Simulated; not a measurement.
# Cd(0001) / 3 × (3 Ti(0001), 3 Cd(0001)) / Cd(0001): do interface resistances add?

Wanted: transmission through repeats of Cd(0001) / 3 × (3 Ti(0001), 3 Cd(0001)) / Cd(0001).

Main program and level: unnamed code; plane-wave DFT, PBE, PAW files; ballistic transport by layer matching (Landauer), zero bias; PAW set soft_1.

## (1) The structure

The cell holds 24 atoms: 15 Cd and 9 Ti. Cell: a = 2.979 Å, b = 2.979 Å, c = 62.813 Å, α = 90.0°, β = 90.0°, γ = 120.0°. It derives from Cd and Ti. Regions: lead, 9 atoms (9 Cd); films, 15 atoms (9 Ti and 6 Cd). The structure is stacked along c, and the current runs across the ab planes.

## (2) With 3 films

The film is laid into the lead at the lead's in-plane lattice, and the cell closes on the lead's own image. The mesh across the current, 28×28, is finer than the density's, because channels open and close sharply across the zone. Energies from -1 to 1 eV in steps of 0.036 eV cover the slope of the Fermi function at 300 K, so the program can form a conductance.

input.yaml

```yaml
crystal:
  lattice:
    - [2.97887, 0.0, 0.0]
    - [-1.489435, 2.5797770946, 0.0]
    - [0.0, 0.0, 62.8126223338]
  atoms:
    - { symbol: Cd, position: [0.3333333333, 0.6666666667, 0.0223587624] }
    - { symbol: Cd, position: [0.6666666667, 0.3333333333, 0.0670762873] }
    - { symbol: Cd, position: [0.3333333333, 0.6666666667, 0.1117938121] }
    - { symbol: Cd, position: [0.6666666667, 0.3333333333, 0.156511337] }
    - { symbol: Ti, position: [0.3333333333, 0.6666666667, 0.1971610509] }
    - { symbol: Ti, position: [0.6666666667, 0.3333333333, 0.2337429539] }
    - { symbol: Ti, position: [0.3333333333, 0.6666666667, 0.270324857] }
    - { symbol: Cd, position: [0.6666666667, 0.3333333333, 0.3109745709] }
    - { symbol: Cd, position: [0.3333333333, 0.6666666667, 0.3556920958] }
    - { symbol: Cd, position: [0.6666666667, 0.3333333333, 0.4004096206] }
    - { symbol: Ti, position: [0.3333333333, 0.6666666667, 0.4410593345] }
    - { symbol: Ti, position: [0.6666666667, 0.3333333333, 0.4776412376] }
    - { symbol: Ti, position: [0.3333333333, 0.6666666667, 0.5142231406] }
    - { symbol: Cd, position: [0.6666666667, 0.3333333333, 0.5548728545] }
    - { symbol: Cd, position: [0.3333333333, 0.6666666667, 0.5995903794] }
    - { symbol: Cd, position: [0.6666666667, 0.3333333333, 0.6443079042] }
    - { symbol: Ti, position: [0.3333333333, 0.6666666667, 0.6849576182] }
    - { symbol: Ti, position: [0.6666666667, 0.3333333333, 0.7215395212] }
    - { symbol: Ti, position: [0.3333333333, 0.6666666667, 0.7581214242] }
    - { symbol: Cd, position: [0.6666666667, 0.3333333333, 0.7987711382] }
    - { symbol: Cd, position: [0.3333333333, 0.6666666667, 0.843488663] }
    - { symbol: Cd, position: [0.6666666667, 0.3333333333, 0.8882061879] }
    - { symbol: Cd, position: [0.3333333333, 0.6666666667, 0.9329237127] }
    - { symbol: Cd, position: [0.6666666667, 0.3333333333, 0.9776412376] }
kpoints:
  mp_grid: { grid: [14, 14, 1] }
hamiltonian:
  xc: pbe
  pseudopotentials: { kind: paw, paw: { folder: soft_1 } }
scf:
  occupations: { method: fermi_dirac, width: 0.1 }
output:
  transmission: { leads: [[0, 2]], kmesh: [28, 28], e_range: [-1.0, 1.0], de: 0.036 }
  write_potential: true
  write_density: true
  volumetric_format: npy
  elf: true
```

Run with:

```bash
$ dft run input.yaml --threads 4 --pin off --max-ram 8192MiB --backend cpu --events-out ev --progress --plain --runs-dir out
```

Numbers of over 12 decimals in the logs are rounded to 6 here.

Log:

```text
Engine: dft, aarch64-unknown-linux-gnu
Pseudopotentials: kind: paw
Pseudopotential: Cd, paw, valence charge 20, recommended cutoff 420 eV (normal), soft_1/Cd.paw
Pseudopotential: Ti, paw, valence charge 12, recommended cutoff 420 eV (normal), soft_1/Ti.paw
Functional definition: PBE
  parameter kappa = 0.804
  parameter beta = 0.066725
  exchange = pbe_x(kappa = kappa, mu = beta*pi^2/3)
  correlation = pbe_c(beta = beta)
Crystal: 24 atoms, lattice volume = 482.704 Å³
Basis set: ecut = 420 eV, 9197 PW (Γ)
Bands: 245, of which v1, the nominal top of the filled ones, is band 204 counted from 1 (203 counted from 0)
Symmetry: 12 space group operations
Space group: P-6m2 (ITA 187), of the structure as read, at distance tolerance 7.8e-5 Å
k-points: 24 of 196 (time reversal used)
Non-local potential: Cd, projectors of the file, l = 0: 3, l = 1: 2, l = 2: 2, l = 3: 1
Non-local potential: Ti, projectors of the file, l = 0: 3, l = 1: 2, l = 2: 3, l = 3: 1
PAW form: soft (Blöchl's): semilocal exchange-correlation on the pseudo side does not see the compensation charge
PAW one-centre angular grid: Cd, 590 points (default); XC on 64 Gauss nodes
PAW one-centre angular grid: Ti, 590 points (default); XC on 64 Gauss nodes
Initial density: superposition of atomic densities (chi_scale 0.1, normalization cell, long waves of neutral atoms (reshape's long-wave potential 14.53 eV rms, cloud 3.04 Å wide))
Initial wavefunctions: pseudopotential atomic-orbital guess
Functional: x = pbe(κ = 0.804, μ = 0.219515), c = pbe(β = 0.066725)
SCF iter   1: F=—  HF=-146362.554608 eV  |F-HF|=—  |Δ(HF+E_count)|=         —  Δρ=1.18e-1  dr2=5.29e3  ethr=3.10e-3  ⟨swp⟩=4.3  Hψ=17130  notcnv=0  defer=15
preconditioner: auto → Kerker (q_TF=auto, 2.653 Å⁻¹)  [metal: Δε(μ)=0.006 eV  Ē_g=6.203 eV  σ=0.100 eV  W_gap=0.02  n_scr=178 (ndim 8)  ℏωp=24.8 eV  f_vac=0.000  D(μ)=23.84/eV (n_scr^D=268)]
SCF iter   2: F=—  HF=-146336.379510 eV  |F-HF|=—  |Δ(HF+E_count)|=    2.62e1  Δρ=6.79e-2  dr2=2.38e3  ethr=3.10e-3  ⟨swp⟩=3.2  Hψ=10186  notcnv=0  defer=154
SCF iter   3: F=—  HF=-146315.022975 eV  |F-HF|=—  |Δ(HF+E_count)|=    2.14e1  Δρ=1.58e-2  dr2=3.73e1  ethr=3.10e-3  ⟨swp⟩=3.0  Hψ=8427  notcnv=0  defer=132
SCF iter   4: F=—  HF=-146314.438303 eV  |F-HF|=—  |Δ(HF+E_count)|=   5.85e-1  Δρ=5.93e-3  dr2=1.14e0  ethr=3.10e-3  ⟨swp⟩=2.6  Hψ=7453  notcnv=0  defer=86
SCF iter   5: F=—  HF=-146314.399912 eV  |F-HF|=—  |Δ(HF+E_count)|=   3.84e-2  Δρ=1.71e-3  dr2=1.24e-1  ethr=2.79e-4  ⟨swp⟩=2.1  Hψ=6874  notcnv=0  defer=76
SCF iter   6: F=—  HF=-146314.394035 eV  |F-HF|=—  |Δ(HF+E_count)|=   5.88e-3  Δρ=5.75e-4  dr2=2.86e-2  ethr=3.04e-5  ⟨swp⟩=1.7  Hψ=6026  notcnv=0  defer=76
SCF iter   7: F=—  HF=-146314.393035 eV  |F-HF|=—  |Δ(HF+E_count)|=   1.00e-3  Δρ=2.16e-4  dr2=2.12e-3  ethr=7.01e-6  ⟨swp⟩=1.4  Hψ=5847  notcnv=0  defer=76
SCF iter   8: F=—  HF=-146314.392974 eV  |F-HF|=—  |Δ(HF+E_count)|=   6.13e-5  Δρ=6.73e-5  dr2=9.20e-5  ethr=5.19e-7  ⟨swp⟩=2.0  Hψ=6323  notcnv=0  defer=76
SCF iter   9: F=—  HF=-146314.393420 eV  |F-HF|=—  |Δ(HF+E_count)|=   4.46e-4  Δρ=2.48e-5  dr2=2.93e-5  ethr=2.25e-8  ⟨swp⟩=2.0  Hψ=7622  notcnv=0  defer=76
SCF iter  10: F=—  HF=-146314.393419 eV  |F-HF|=—  |Δ(HF+E_count)|=   9.08e-7  Δρ=9.47e-6  dr2=2.73e-6  ethr=7.19e-9  ⟨swp⟩=1.9  Hψ=6131  notcnv=0  defer=76
SCF iter  11: F=—  HF=-146314.393419 eV  |F-HF|=—  |Δ(HF+E_count)|=   1.71e-7  Δρ=3.68e-6  dr2=3.96e-7  ethr=6.70e-10  ⟨swp⟩=2.0  Hψ=8503  notcnv=0  defer=76
SCF iter  12: F=-146314.393419 eV  HF=-146314.393419 eV  |F-HF|=7.25e-8  |Δ(HF+E_count)|=   2.41e-8  Δρ=1.26e-6  dr2=7.84e-8  ethr=2.45e-11  ⟨swp⟩=8.2  Hψ=17767  notcnv=0
SCF 1 converged in 12 iterations: F = -146314.393419 eV  dr2 = 7.84e-8
  greatest PAW one-centre occupation: 1.000 electrons in one spin orbital (limit 2), on the Cd atom at site 19 (counted from 0), in its partial waves of l = 0
transmission: 624 of 6240 steps passed
transmission: 1248 of 6240 steps passed
[...]
transmission: 6240 of 6240 steps passed
SCF converged after 12 iterations
Free energy (F): -146314.393419 eV
Harris-Foulkes:  -146314.393419 eV  (|F-HF|=7.25e-8)
Internal energy: -146313.777524 eV  (E = F + TS)
E sigma→0 (E₀):  -146314.085471 eV
Entropy (-TS):   -0.615895 eV (-25.662 meV/atom)
Fermi energy:    14.121187 eV
--- Per-component energies (eV) ---
  E_band       = -7416.962928
  E_kinetic    = 9133.621861
  E_local      = -75428.680721  (includes V_loc(G=0)·N_el)
  E_nonlocal   = 2315.722940
  E_hartree    = 35350.623588
  E_xc         = -3404.634483
  E_vxc        = -4265.223793  (∫ρ·V_xc dr)
  E_paw        = -70837.526853  (= ΣΔE_a)
  E_vpaw       = -9873.636898  (= ΣTr[D̂ρ^β])
  E_aug_tail   = 0.004970  (compensation charges beyond the density's cutoff)
  E_ewald      = -43442.908825
  E_smearing   = -0.615895  (= −TS)
  E_closure    = -0.000000  (closes the sum)
  Σ components = -146314.393419   (vs F -146314.393419, Δ=0.00e0)
--- Band table (eV; the first three rows and the last of 24) ---
  k-point 0: bands = [... 200 lower, 14.4591, 14.4899, 14.5490, 14.8402, 14.8402, 14.8418, 14.8418, 14.8418, ... 37 higher]
  k-point 1: bands = [... 200 lower, 14.3513, 14.3631, 14.3865, 14.6815, 14.7013, 14.7017, 14.7683, 14.8158, ... 37 higher]
  k-point 2: bands = [... 200 lower, 14.0705, 14.0724, 14.1945, 14.3784, 14.4025, 14.4107, 14.5279, 14.7031, ... 37 higher]
  k-point 23: bands = [... 200 lower, 13.9147, 14.0803, 14.1465, 14.1488, 14.2170, 14.2239, 14.2861, 14.3128, ... 37 higher]
--- Transmission ---
  basis      : 61 plane waves across, 78 finite elements along
  points     : 80, standing for a mesh of 28 x 28
  filling    : by the input's occupations and mesh, since the crystals that have channels conduct as metals do. If one of these is a semiconductor, that mesh has misplaced its level
  energies   : 56 from -1.000000 to 0.980000 eV about the Fermi level, 0.036000 eV apart; the leads are filled to 0.000000 eV, and channels, transmission and decay are at 0.008000 eV
  crystal 0  : Cd2, at the sites [0, 2], period 5.6177 Å, over 25.28 Å; its Hamiltonian steps by up to 25.7 meV: too much for a lead, lay more layers or, if its atoms are ordered, name the step of that order
    offset         : up to 0.0000 Å between an atom of the period and one for which it stands
    filled         : 14.8 meV under the level at which it is neutral
    channels       : 6.364796e-1 a spin
    conductance    : 6.3185e14 S/m² at 300 K; may be off by some 0.0 % by where its bands' edges are placed, 7.7 % from the k-mesh, 0.9 % from the distance to neutral
    slowest decay  : 0.0226 /Å at (0.3571, 0.0714)
  junction   : crystal 0 to crystal 0, -0.00 to 57.19 Å
    transmission   : 4.045482e-2 a spin
    conductance    : 4.0333e13 S/m² at 300 K (5.8270e13 on every other point, 4.1353e13 on every other energy)
    error estimate : 2.5 % from the energy spacing and 0.3 % from band edges of the leads and from resonances (wavevectors taken as independent; lower de), 44.4 % from the k-mesh, 110.0 % from the steps of its leads' Hamiltonians or their offsets (lay more layers), 3.7 % from the distance to neutral
    resistance     : 2.3211e-2 Ω µm² beyond half of each lead's own
```

The job ended after 5.4 min (4 threads of Arm Neoverse V2, shared host; peak memory 3.6 GiB).

Reading the cycles: dr2 is the Hartree energy of the density residual (eV), the measure of convergence; HF is the Harris–Foulkes estimate of the energy, which meets the free energy F at convergence.

Numbers from this step:

- free energy: -146314.3934 eV
- energy at zero smearing: -146314.0855 eV
- Fermi energy: 14.12 eV
- cell area: 7.685 Å²
- step of the lead's potential: 25.7 meV
- ballistic conductance of the lead: 6.32e14 S/m²
- estimated errors of the lead's conductance: 0, 7.7, 0.9 % (band edges, k-mesh, distance from neutral)
- lead conductance per cell: 0.6267 G₀
- conductance of the junction: 4.03e13 S/m²
- junction conductance per cell: 0.04000 G₀
- estimated errors of the junction's conductance: 2.5, 0.3, 44.4, 110, 3.7 % (energy step, band edges, k-mesh, leads' steps, distance from neutral)
- area resistance that the stack adds (contact term taken off, spin by spin): 23.21 fΩ m²

Per spin. Transmission, zone mean against energy, zero at the Fermi level:

```csv
energy (eV),"transmission, zone mean"
-1.000,0.0565
-0.892,0.102
-0.820,0.121
-0.784,0.193
-0.712,0.141
-0.676,0.175
-0.640,0.105
-0.532,0.0406
-0.424,0.0477
-0.352,0.135
-0.316,0.155
-0.244,0.0624
-0.136,0.0820
-0.064,0.0398
0.008,0.0405
0.044,0.0483
0.116,0.0233
0.224,0.152
0.296,0.174
0.332,0.136
0.404,0.214
0.476,0.307
0.512,0.288
0.620,0.249
0.692,0.186
0.800,0.129
0.872,0.145
0.980,0.0914
```

Per spin. Open channels, zone mean, lead against energy, zero at the Fermi level:

```csv
energy (eV),"open channels, zone mean, lead"
-1.000,0.774
-0.964,0.744
-0.892,0.759
-0.856,0.759
-0.784,0.744
-0.748,0.744
-0.676,0.744
-0.640,0.736
-0.568,0.705
-0.532,0.659
-0.460,0.690
-0.424,0.690
-0.352,0.690
-0.316,0.698
-0.244,0.682
-0.208,0.659
-0.136,0.667
-0.100,0.636
-0.028,0.652
0.008,0.636
0.080,0.591
0.116,0.606
0.188,0.682
0.224,0.636
0.296,0.667
0.332,0.682
0.404,0.713
0.440,0.728
0.512,0.820
0.548,0.820
0.620,0.897
0.656,0.904
0.728,0.904
0.764,0.935
0.836,0.950
0.872,0.989
0.944,0.981
0.980,0.973
```

Transmission over k1 and k2. At 0.0080 eV from the Fermi level.

log10 of the mean of each cell; the least values stand at a floor. Values, 12 rows by 16 columns:
```
-6.0 -3.7 -3.5 -6.0 -6.0 -6.0 -3.7 -3.6 -4.2 -4.7 -1.2 -0.7 -0.5 -0.4 -0.9 -6.0
-1.4 -3.7 -6.0 -6.0 -3.6 -2.8 -3.1 -4.6 -3.9 -3.8 -1.0 -0.7 -0.8 -1.6 -1.3 -0.5
-1.9 -6.0 -4.9 -3.7 -2.8 -2.2 -2.2 -2.8 -3.4 -4.0 -5.4 -2.9 -0.7 -0.6 -0.9 -0.5
-1.9 -6.0 -3.2 -2.2 -1.9 -1.6 -1.7 -1.6 -2.2 -1.9 -2.3 -3.4 -3.0 -0.9 -0.9 -0.6
-1.6 -4.3 -3.4 -2.1 -1.5 -2.0 -5.2 -6.0 -4.2 -1.7 -1.6 -2.4 -4.5 -1.9 -1.9 -6.0
-6.0 -3.6 -5.3 -3.3 -1.9 -2.3 -5.1 -6.0 -6.0 -5.2 -2.0 -2.2 -3.4 -5.3 -3.6 -6.0
-6.0 -3.9 -3.7 -6.0 -2.9 -1.7 -1.9 -5.0 -6.0 -6.0 -4.4 -1.5 -2.6 -3.1 -4.2 -3.6
-0.8 -1.4 -0.7 -4.6 -3.6 -2.2 -1.8 -1.6 -3.2 -4.3 -3.6 -1.5 -2.1 -2.3 -6.0 -3.9
-1.1 -0.6 -0.9 -0.8 -1.9 -3.6 -2.7 -2.4 -2.2 -1.5 -1.5 -2.1 -2.6 -2.8 -6.0 -6.0
-1.1 -0.4 -1.4 -0.7 -0.7 -1.1 -2.2 -6.0 -3.8 -2.6 -2.1 -2.3 -3.6 -5.2 -6.0 -4.2
-0.8 -1.4 -1.2 -0.6 -0.8 -0.8 -1.9 -3.6 -3.9 -4.4 -6.0 -6.0 -6.0 -6.0 -3.7 -3.5
-6.0 -6.0 -0.5 -0.9 -1.1 -0.6 -1.8 -6.0 -4.2 -3.9 -1.4 -2.9 -1.9 -1.7 -1.7 -6.0
```
Columns: k1 (b1) from -0.5 to 0.464; rows upwards: k2 (b2) from -0.5 to 0.464.

Open channels over k1 and k2. At 0.0080 eV from the Fermi level.

Ten even steps from '0' (0.00) to '9' (2.00), each cell a mean:
```
0001333333330100000365556000
0022000000000202000057559000
3310000000000001033369859663
4400004444444400004455546554
5500055555555555100355559655
5500055555555555520025559575
5500055555555555553001556025
4500055555555555555400045000
0300044444444444444441003000
0020055555555555555555200200
0010015555555555555555500100
0003003555555555555555550030
0000200244444444444444440002
3000530015555555555555550005
5400554000455555555555550005
4482944410034444444444440004
5557955552002555555555550005
4444644444300114444444410004
4488948984430000000000000004
0000944830000301000000000130
0000744472000002022222222200
0000444444300000014444444000
```
Columns: k1 (b1) from -0.5 to 0.464; rows upwards: k2 (b2) from -0.5 to 0.464.

Electrostatic potential energy in the ca plane at fractional y = 0.333, with atoms of Cd and Ti within 0.2 Å of it. With pseudopotentials it is smooth inside the atoms' cores, unlike the true potential.

Values in eV, 5 rows by 16 columns, each cell a mean:
```
  3 -11  11  14  12  14  -7  -4  14  12  12 -13  -3  13  13  11
 -4 -20   6  16  15  13 -15 -13  14  16  11 -22 -12  15  16   8
  3 -11  11  14  12  14  -7  -4  14  12  12 -13  -3  13  13  11
 14  10  15   7   3  15  11  12  13   1  12  11  13   8   4  14
 14  10  15   7   3  15  11  12  13   1  12  11  13   8   4  14
```
Columns run along c (16.0 Å, from fractional 0.05 to 0.30 of the cell; values clipped at the 3rd and 97th percentile), rows up along a (3.0 Å). Atoms in or near the plane, at fractional coordinates: Cd at (0.07, 0.67), Cd at (0.16, 0.67), Ti at (0.23, 0.67).

ELF in the ca plane at fractional y = 0.333, with atoms of Cd and Ti within 0.2 Å of it. It is the smooth field of the valence electrons, not physical close to the nuclei.

Values, 5 rows by 16 columns, each cell a mean:
```
0.25 0.42 0.20 0.22 0.22 0.20 0.35 0.34 0.33 0.30 0.30 0.48 0.32 0.36 0.29 0.30
0.35 0.77 0.23 0.29 0.30 0.21 0.60 0.54 0.43 0.66 0.41 0.65 0.49 0.60 0.61 0.33
0.25 0.42 0.20 0.22 0.22 0.20 0.36 0.34 0.33 0.30 0.30 0.48 0.32 0.36 0.29 0.30
0.21 0.22 0.19 0.21 0.24 0.20 0.20 0.23 0.18 0.19 0.25 0.22 0.29 0.17 0.17 0.23
0.21 0.22 0.19 0.21 0.24 0.20 0.20 0.23 0.18 0.19 0.25 0.22 0.29 0.17 0.17 0.23
```
Columns run along c (16.0 Å, from fractional 0.05 to 0.30 of the cell), rows up along a (3.0 Å). Atoms in or near the plane, at fractional coordinates: Cd at (0.07, 0.67), Cd at (0.16, 0.67), Ti at (0.23, 0.67).

Valence density in the ca plane at fractional y = 0.333, with atoms of Cd and Ti within 0.2 Å of it. It is the smooth field of the valence electrons, not physical close to the nuclei.

Values in e/Å³, 5 rows by 16 columns, each cell a mean:
```
 1  5  0  0  0  0  3  3  0  0  0  2  1  0  0  0
 4 17  1  0  0  0 11  9  0  0  0  7  3  0  0  1
 1  5  0  0  0  0  3  3  0  0  0  2  1  0  0  0
 0  0  0  0  1  0  0  0  0  0  0  0  0  0  0  0
 0  0  0  0  1  0  0  0  0  0  0  0  0  0  0  0
```
Columns run along c (16.0 Å, from fractional 0.05 to 0.30 of the cell), rows up along a (3.0 Å). Atoms in or near the plane, at fractional coordinates: Cd at (0.07, 0.67), Cd at (0.16, 0.67), Ti at (0.23, 0.67).

The lead's potential steps by 26 meV from period to period, which the log calls too much for a lead. The program estimates the junction's conductance to 44 % from the k-mesh, 3.7 % from the leads' distance from neutral and 110 % from their steps; more lead layers would test the latter.

By hand: 1/G − 1/G_lead = 1/0.04033 − 1/0.6319 = 23.2 fΩ m² with G in 10¹⁵ S/m².

(Continued in part 2 of 2.)

[Logs are printed without paths, hosts, clocks, repeated set-up lines and the standing remarks that a program may print on its own settings, such as how far it seeks lower states.]

[Hosts, paths, dates, database ids (printed as entryN), source tags and the programs' standing remarks are cut or masked in the printed files.]
